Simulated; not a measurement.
# The perfect SiC wire along [111], 74 atoms a period, H-terminated

Aim: is the SiC wire along [111], 74 atoms a period, H-terminated a metal or a semiconductor?

Main program and level: unnamed code; DFT PBE, plane waves, PAW; relaxation of a wire's period; PAW set soft_1, in the first sound run; inputs show where later runs differ.

### 1. Set-up

The cell holds 116 atoms: 37 Si, 37 C and 42 H. Cell: a = 18.492 Å, b = 19.971 Å, c = 7.586 Å, α = 90.0°, β = 90.0°, γ = 90.0°. Vacuum lies along a and b. The structure's axis is c.

### 2. The relaxed wire

Band widths follow the bond lengths, so the wire is relaxed first. The atoms and the third cell vector are free; the box across stays fixed as vacuum. A Fermi-Dirac smearing is set since the result may be a metal. The pressure printed is a third of the stress's trace over the whole box, vacuum included; only the stress along the axis is relaxed.

Contents of input.yaml:

```yaml
crystal:
  lattice:
    - [18.492, 0.0, 0.0]
    - [0.0, 19.971, 0.0]
    - [0.0, 0.0, 7.5863825372]
  atoms:
    - { symbol: Si, position: [0.248769737, 0.373948253, 0.0] }
    - { symbol: Si, position: [0.416254471, 0.373948253, 0.0] }
    - { symbol: Si, position: [0.499996838, 0.239643948, 0.0] }
    - { symbol: Si, position: [0.499996838, 0.508252558, 0.0] }
    - { symbol: Si, position: [0.583739205, 0.373948253, 0.0] }
    - { symbol: Si, position: [0.667481572, 0.508252558, 0.0] }
    - { symbol: Si, position: [0.751223939, 0.373948253, 0.0] }
    - { symbol: C, position: [0.248769737, 0.373948253, 0.25] }
    - { symbol: C, position: [0.248769737, 0.642556862, 0.25] }
    - { symbol: C, position: [0.332512104, 0.508252558, 0.25] }
    - { symbol: C, position: [0.416254471, 0.373948253, 0.25] }
    - { symbol: C, position: [0.416254471, 0.642556862, 0.25] }
    - { symbol: C, position: [0.499996838, 0.239643948, 0.25] }
    - { symbol: C, position: [0.499996838, 0.776861167, 0.25] }
    - { symbol: C, position: [0.499996838, 0.508252558, 0.25] }
    - { symbol: C, position: [0.583739205, 0.373948253, 0.25] }
    - { symbol: C, position: [0.583739205, 0.642556862, 0.25] }
    - { symbol: C, position: [0.667481572, 0.508252558, 0.25] }
    - { symbol: C, position: [0.751223939, 0.373948253, 0.25] }
    - { symbol: C, position: [0.751223939, 0.642556862, 0.25] }
    - { symbol: H, position: [0.183863292, 0.498183001, 0.26874392] }
    - { symbol: H, position: [0.332512104, 0.259783061, 0.26874392] }
    - { symbol: H, position: [0.351348026, 0.766791611, 0.26874392] }
    - { symbol: H, position: [0.64864565, 0.766791611, 0.26874392] }
    - { symbol: H, position: [0.667481572, 0.259783061, 0.26874392] }
    - { symbol: H, position: [0.816130384, 0.498183001, 0.26874392] }
    - { symbol: H, position: [0.199317208, 0.347511266, 0.299210982] }
    - { symbol: H, position: [0.199317208, 0.616119875, 0.299210982] }
    - { symbol: H, position: [0.248769737, 0.695430836, 0.299210982] }
    - { symbol: H, position: [0.450544309, 0.213206961, 0.299210982] }
[... 80 atom lines left out ...]
    - { symbol: Si, position: [0.248769737, 0.642556862, 0.0] }
    - { symbol: Si, position: [0.332512104, 0.508252558, 0.0] }
    - { symbol: Si, position: [0.416254471, 0.642556862, 0.0] }
    - { symbol: Si, position: [0.499996838, 0.776861167, 0.0] }
    - { symbol: Si, position: [0.583739205, 0.642556862, 0.0] }
    - { symbol: Si, position: [0.751223939, 0.642556862, 0.0] }
kpoints:
  mp_grid: { grid: [1, 1, 11] }
scf:
  occupations: { method: fermi_dirac, width: 0.05 }
hamiltonian:
  xc: pbe
  pseudopotentials: { kind: paw, paw: { folder: soft_1 } }
relax:
  cell: { fix: [a, b, alpha, beta, gamma] }
  max_steps: 45
  f_tol: 0.03
```

Launch:

```sh
$ dft run input.yaml --threads 16 --pin off --max-ram 61440MiB --backend cuda --events-out ev --progress --plain --runs-dir out --max-vram 78GiB
```

Numbers of over 12 decimals in the logs are rounded to 6 here.

Log:

```text
Engine: dft, aarch64-unknown-linux-gnu
Pseudopotentials: kind: paw
Pseudopotential: Si, paw, valence charge 4, recommended cutoff 420 eV (normal), soft_1/Si.paw
Pseudopotential: C, paw, valence charge 4, recommended cutoff 420 eV (normal), soft_1/C.paw
Pseudopotential: H, paw, valence charge 1, recommended cutoff 420 eV (normal), soft_1/H.paw
Functional definition: PBE
  parameter kappa = 0.804
  parameter beta = 0.066725
  exchange = pbe_x(kappa = kappa, mu = beta*pi^2/3)
  correlation = pbe_c(beta = beta)
[...]
Crystal: 116 atoms, lattice volume = 2801.679 Å³
Basis set: ecut = 420 eV, 54775 PW (Γ), exchange–correlation on 250×270×108 points (8 copies of the dense FFT grid, shifted against one another)
Bands: 285, of which v1, the nominal top of the filled ones, is band 169 counted from 1 (168 counted from 0)
Symmetry: 2 space group operations
Space group: Pm (ITA 6), of the structure as read, at distance tolerance 1.4e-4 Å
k-points: 6 of 11 (time reversal used)
Non-local potential: Si, projectors of the file, l = 0: 2, l = 1: 2, l = 2: 1
Non-local potential: C, projectors of the file, l = 0: 2, l = 1: 2, l = 2: 1
Non-local potential: H, projectors of the file, l = 0: 2, l = 1: 1
PAW form: soft (Blöchl's): semilocal exchange-correlation on the pseudo side does not see the compensation charge
PAW one-centre angular grid: Si, 110 points (default); XC on 64 Gauss nodes
PAW one-centre angular grid: C, 110 points (default); XC on 64 Gauss nodes
PAW one-centre angular grid: H, 110 points (default); XC on 64 Gauss nodes
Initial density: superposition of atomic densities (neutral atoms: chi_scale 0, normalization atom)
Initial wavefunctions: pseudopotential atomic-orbital guess
[...]
Functional: x = pbe(κ = 0.804, μ = 0.219515), c = pbe(β = 0.066725)
SCF iter   1: F=—  HF=-33573.887737 eV  |F-HF|=—  |Δ(HF+E_count)|=         —  Δρ=8.58e-2  dr2=2.59e2  ethr=3.10e-3  ⟨swp⟩=8.3  Hψ=10541  notcnv=0  defer=248
preconditioner: auto → Resta (q_TF=auto, 1.918 Å⁻¹)  ε∞=2.0  [insulator: Δε(μ)=4.494 eV  Ē_g=13.228 eV  σ=0.050 eV  W_gap=1.00  n_scr=346 (ndim 8)  ℏωp=12.9 eV  f_vac=0.524  D(μ)=0.00/eV (n_scr^D=0)  ε∞_Penn≈2.0  vacuum switching on, ρ_ref=1.3e-2 e/Å³]
SCF iter   2: F=—  HF=-33496.941869 eV  |F-HF|=—  |Δ(HF+E_count)|=    7.69e1  Δρ=2.96e-2  dr2=1.60e1  ethr=3.10e-3  ⟨swp⟩=4.0  Hψ=4025  notcnv=0  defer=649
[...]
SCF iter  11: F=-33492.917366 eV  HF=-33492.917366 eV  |F-HF|=1.86e-9  |Δ(HF+E_count)|=   1.07e-7  Δρ=7.14e-7  dr2=1.86e-8  ethr=2.96e-11  ⟨swp⟩=5.0  Hψ=4876  notcnv=0
SCF 1 converged in 11 iterations: F = -33492.917366 eV  dr2 = 1.86e-8
  greatest PAW one-centre occupation: 0.646 electrons in one spin orbital (limit 2), on the C atom at site 12 (counted from 0), in its partial waves of l = 0
relax step   1: F+E_penalty+E_count = -33492.91736579 eV  Δ(F+E_penalty+E_count) = +0.000e0 eV  max|allowed force component| = 7.008e-1 eV/Å  Δτ_max = 0.0000 Å  P = +0.081 GPa  Ω = 2801.679 Å³  fix = [a, b, alpha, beta, gamma]  reactions: a -0.096, b -0.086 GPa; alpha -0.004 GPa/rad  (11 SCF iters, dr2 threshold 1.00e-7 eV, accepted)
[...]
Crystal: 116 atoms, lattice volume = 2829.032 Å³
Basis set: ecut = 420 eV, 55263 PW (Γ), exchange–correlation on 250×270×108 points (8 copies of the dense FFT grid, shifted against one another)
[...]
iter 1 solved again at ethr=1.56e-4 eV; its pass at ethr=3.10e-3 eV (dr2=5.28e-1 eV) is discarded
SCF iter   1: F=—  HF=-33493.575073 eV  |F-HF|=—  |Δ(HF+E_count)|=         —  Δρ=4.84e-3  dr2=5.51e-1  ethr=1.56e-4  ⟨swp⟩=7.3  Hψ=9514  notcnv=0
preconditioner: auto → Resta (q_TF=auto, 1.915 Å⁻¹)  ε∞=2.2  [insulator: Δε(μ)=2.670 eV  Ē_g=11.679 eV  σ=0.050 eV  W_gap=1.00  n_scr=346 (ndim 8)  ℏωp=12.8 eV  f_vac=0.566  D(μ)=0.00/eV (n_scr^D=0)  ε∞_Penn≈2.2  vacuum switching on, ρ_ref=9.9e-3 e/Å³]
SCF iter   2: F=—  HF=-33493.453996 eV  |F-HF|=—  |Δ(HF+E_count)|=   1.21e-1  Δρ=2.05e-3  dr2=7.01e-2  ethr=1.56e-4  ⟨swp⟩=3.8  Hψ=3529  notcnv=0
[...]
SCF iter   6: F=-33493.446534 eV  HF=-33493.446535 eV  |F-HF|=9.35e-7  |Δ(HF+E_count)|=   1.17e-5  Δρ=1.31e-5  dr2=5.64e-6  ethr=3.43e-9  ⟨swp⟩=5.0  Hψ=5278  notcnv=0
SCF 2 converged in 6 iterations: F = -33493.446534 eV  dr2 = 5.64e-6
[...]
relax step   2: F+E_penalty+E_count = -33493.44653373 eV  Δ(F+E_penalty+E_count) = -5.292e-1 eV  max|allowed force component| = 4.604e-1 eV/Å  Δτ_max = 0.0666 Å  P = -0.045 GPa  Ω = 2829.032 Å³  energy of the carried Pulay correction = -1.083e-2 eV  fix = [a, b, alpha, beta, gamma]  reactions: a +0.140, b +0.155 GPa; alpha -0.006 GPa/rad  (6 SCF iters, dr2 threshold 1.16e-5 eV, accepted)
[...]
relax step   3: F+E_penalty+E_count = -33493.53171491 eV  Δ(F+E_penalty+E_count) = -8.518e-2 eV  max|allowed force component| = 8.284e-2 eV/Å  Δτ_max = 0.0307 Å  P = -0.037 GPa  Ω = 2822.850 Å³  energy of the carried Pulay correction = -8.395e-3 eV  fix = [a, b, alpha, beta, gamma]  reactions: a -0.032, b -0.031 GPa; alpha -0.002 GPa/rad  (6 SCF iters, dr2 threshold 1.16e-5 eV, accepted)
[...]
relax step   4: F+E_penalty+E_count = -33493.53560814 eV  Δ(F+E_penalty+E_count) = -3.893e-3 eV  max|allowed force component| = 2.649e-2 eV/Å  Δτ_max = 0.0075 Å  P = -0.008 GPa  Ω = 2823.045 Å³  energy of the carried Pulay correction = -8.472e-3 eV  fix = [a, b, alpha, beta, gamma]  reactions: a -0.004, b -0.008 GPa; alpha +0.001 GPa/rad  (6 SCF iters, dr2 threshold 4.29e-7 eV, accepted)
[...]
relax step   5: F+E_penalty+E_count = -33493.54487532 eV  Δ(F+E_penalty+E_count) = -9.267e-3 eV  max|allowed force component| = 2.642e-2 eV/Å  Δτ_max = 0.0000 Å  P = -0.004 GPa  Ω = 2823.045 Å³  fix = [a, b, alpha, beta, gamma]  reactions: a -0.001, b -0.006 GPa; alpha +0.001 GPa/rad  stress off target by 3.53e-3 GPa on what of the cell is left free  SCF on the basis re-selected at this cell (its energy is not comparable with the rows above)  (7 SCF iters)
[...]
- { symbol: C, position: [0.749624, 0.464520, 0.581921] }
    - { symbol: H, position: [0.182065, 0.587771, 0.605805] }
    - { symbol: H, position: [0.266633, 0.723408, 0.605816] }
    - { symbol: H, position: [0.415425, 0.213537, 0.605858] }
    - { symbol: H, position: [0.584569, 0.213537, 0.605858] }
    - { symbol: H, position: [0.733361, 0.723408, 0.605816] }
    - { symbol: H, position: [0.817929, 0.587771, 0.605805] }
    - { symbol: H, position: [0.201089, 0.438930, 0.628837] }
    - { symbol: H, position: [0.285704, 0.303216, 0.628834] }
    - { symbol: H, position: [0.415379, 0.782612, 0.628803] }
    - { symbol: H, position: [0.584615, 0.782612, 0.628803] }
    - { symbol: H, position: [0.714289, 0.303216, 0.628834] }
    - { symbol: H, position: [0.798905, 0.438930, 0.628837] }
    - { symbol: Si, position: [0.249273, 0.552999, 0.668348] }
    - { symbol: Si, position: [0.332799, 0.686956, 0.668347] }
    - { symbol: Si, position: [0.332310, 0.418616, 0.668520] }
    - { symbol: Si, position: [0.416471, 0.284842, 0.668349] }
    - { symbol: Si, position: [0.416081, 0.553131, 0.667325] }
    - { symbol: Si, position: [0.499997, 0.418545, 0.667324] }
    - { symbol: Si, position: [0.499997, 0.687563, 0.668535] }
    - { symbol: Si, position: [0.583523, 0.284842, 0.668349] }
    - { symbol: Si, position: [0.583912, 0.553131, 0.667325] }
    - { symbol: Si, position: [0.667195, 0.686956, 0.668347] }
    - { symbol: Si, position: [0.667684, 0.418616, 0.668520] }
    - { symbol: Si, position: [0.750721, 0.552999, 0.668348] }
    - { symbol: C, position: [0.250255, 0.554376, 0.914527] }
    - { symbol: C, position: [0.331984, 0.685453, 0.914526] }
    - { symbol: C, position: [0.331774, 0.418313, 0.917552] }
    - { symbol: C, position: [0.418267, 0.284912, 0.914530] }
    - { symbol: C, position: [0.416154, 0.553068, 0.917252] }
    - { symbol: C, position: [0.499997, 0.418603, 0.917249] }
    - { symbol: C, position: [0.499997, 0.688110, 0.917560] }
    - { symbol: C, position: [0.581727, 0.284912, 0.914530] }
    - { symbol: C, position: [0.583840, 0.553068, 0.917252] }
    - { symbol: C, position: [0.668010, 0.685453, 0.914526] }
    - { symbol: C, position: [0.668219, 0.418313, 0.917552] }
    - { symbol: C, position: [0.749739, 0.554376, 0.914527] }
    - { symbol: H, position: [0.181132, 0.406803, 0.938167] }
    - { symbol: H, position: [0.182000, 0.678238, 0.933756] }
    - { symbol: H, position: [0.245720, 0.303260, 0.938184] }
    - { symbol: H, position: [0.435404, 0.814621, 0.938120] }
    - { symbol: H, position: [0.499997, 0.168255, 0.933855] }
    - { symbol: H, position: [0.564590, 0.814621, 0.938120] }
    - { symbol: H, position: [0.754274, 0.303260, 0.938184] }
    - { symbol: H, position: [0.818861, 0.406803, 0.938167] }
    - { symbol: H, position: [0.817994, 0.678238, 0.933756] }
    - { symbol: H, position: [0.200989, 0.528528, 0.960269] }
    - { symbol: H, position: [0.331545, 0.737884, 0.960262] }
    - { symbol: H, position: [0.369445, 0.258357, 0.960288] }
    - { symbol: H, position: [0.630549, 0.258357, 0.960288] }
    - { symbol: H, position: [0.668448, 0.737884, 0.960262] }
    - { symbol: H, position: [0.799004, 0.528528, 0.960269] }
    - { symbol: Si, position: [0.248195, 0.642874, 0.000238208] }
    - { symbol: Si, position: [0.332120, 0.508375, 0.00126063] }
    - { symbol: Si, position: [0.415964, 0.642834, 0.00126339] }
    - { symbol: Si, position: [0.499997, 0.776708, 0.00375847] }
    - { symbol: Si, position: [0.584030, 0.642834, 0.00126339] }
    - { symbol: Si, position: [0.751798, 0.642874, 0.000238208] }
```

Wall time 9.7 s (1 × NVIDIA GB200 with 16 threads of Arm Neoverse V2, shared host); peak memory 1.8 GiB; 47 s of CPU time.

Relaxation path:

```
step  energy less that of the first step (eV)  largest force component (eV/Å)  pressure (GPa)  volume (Å³)
   1                                   0.0000                          0.7008            0.08      2801.68
   2                                  -0.5292                          0.4604           -0.05      2829.03
   3                                  -0.6143                          0.0828           -0.04      2822.85
   4                                  -0.6182                          0.0265           -0.01      2823.04
   5                                  -0.6275                          0.0264            0.00      2823.04
```

Forces are held to the 2 operations that the run works with; a distortion that breaks them can't arise in this run.

```
cell as run  before  after  change
      c (Å)   7.586  7.644  +0.8 %
```

The atoms that moved most (Å, along periodic axes as changes of fractional coordinates times the final cell, across vacuum about the mean position):

| atom | dx | dy | dz | length |
| --- | --- | --- | --- | --- |
| H103 | 0.050 | -0.037 | 0.021 | 0.066 |
| H96 | -0.050 | -0.037 | 0.021 | 0.066 |
| H105 | 0.031 | 0.039 | -0.043 | 0.066 |
| H110 | -0.031 | 0.039 | -0.043 | 0.066 |
| H109 | 0.018 | -0.046 | -0.043 | 0.066 |
| H106 | -0.018 | -0.046 | -0.043 | 0.066 |
| H98 | -0.056 | -0.026 | 0.021 | 0.066 |
| H102 | 0.056 | -0.026 | 0.021 | 0.066 |

Numbers from this step:

```yaml
cell_length_along_the_wire: 7.644 Å
```

The cell's length comes to 7.644 Å with spin left out.

(Part 1 of 2 ends here.)

[Logs are printed without paths, hosts, clocks, repeated set-up lines and the standing remarks that a program may print on its own settings, such as how far it seeks lower states.]

[Hosts, paths, dates, database ids (printed as entryN), source tags and the programs' standing remarks are cut or masked in the printed files.]
